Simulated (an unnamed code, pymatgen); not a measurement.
**What cell gives these lines?**

A single-phase powder gives the lines below with Cu Kα1 X-rays, λ = 1.54056 Å. Its formula is BiN. Its calculated density is 11.28 g/cm³.

Calculated pattern (pymatgen): kinematic powder X-ray diffraction, neutral independent atoms without anomalous dispersion, Lorentz-polarisation factor of an unpolarised beam without monochromator, no thermal factor. Listed are lines of intensity 1 or more between 0° and 90°.

```csv
2θ (°),d (Å),I
30.432,2.9349,100.0
35.283,2.5417,67.2
50.756,1.7973,48.0
60.339,1.5327,47.1
63.324,1.4675,16.6
74.618,1.2709,7.8
82.676,1.1662,20.7
85.322,1.1367,22.9
```

Q: What are the crystal system, the lattice parameters and the possible space groups?

Take 1/d² = (2 sin θ/λ)² for each line. The values are whole multiples N of one number, 0.038698 Å⁻², so the metric is cubic with N = h² + k² + l².

```
2θ (°)  1/d² (Å⁻²)   N  hkl  a = d√N (Å)
30.432     0.11610   3  111       5.0833
35.283     0.15480   4  200       5.0833
50.756     0.30959   8  220       5.0834
60.339     0.42568  11  311       5.0834
63.324     0.46437  12  222       5.0834
74.618     0.61917  16  400       5.0834
82.676     0.73527  19  331       5.0834
85.322     0.77397  20  420       5.0834
```

Cell: a = 5.0834 Å; volume 131.4 Å³.

All indices obey h, k, l all odd or all even, so the lattice is face-centred (F). The space group sets no further condition on zones or rows. Absences alone leave F23, Fm-3, F432, F-43m and Fm-3m; intensities must choose among them.

Z = ρV/(1.6605 M) = 11.28 × 131.4/(1.6605 × 222.99) = 4.00, so Z = 4.

The pattern was computed from this structure, BiN, Fm-3m (no. 225):

| site | atom | x | y | z |
| --- | --- | --- | --- | --- |
| 4b | Bi | 1/2 | 0 | 0 |
| 4a | N | 0 | 0 | 0 |

The structure is made up (other elements in a known structure type) and was relaxed with DFT (PBEsol) in that symmetry; it need not be stable.

What the underlying runs cost (BiN), all on 4 threads of Arm Neoverse V1, shared host:

| program | run | level | atoms | k-mesh | cutoff | wall time |
| --- | --- | --- | --- | --- | --- | --- |
| pymatgen | X-ray powder pattern | – | – | – | – | 1.6 s |
| unnamed code | cell relaxation | PBEsol | 2 | 9×9×9 | 420 eV | 2.7 s |

[Logs are printed without paths, hosts, clocks, repeated set-up lines and the standing remarks that a program may print on its own settings, such as how far it seeks lower states.]

[A formula made up here can match a known compound.]
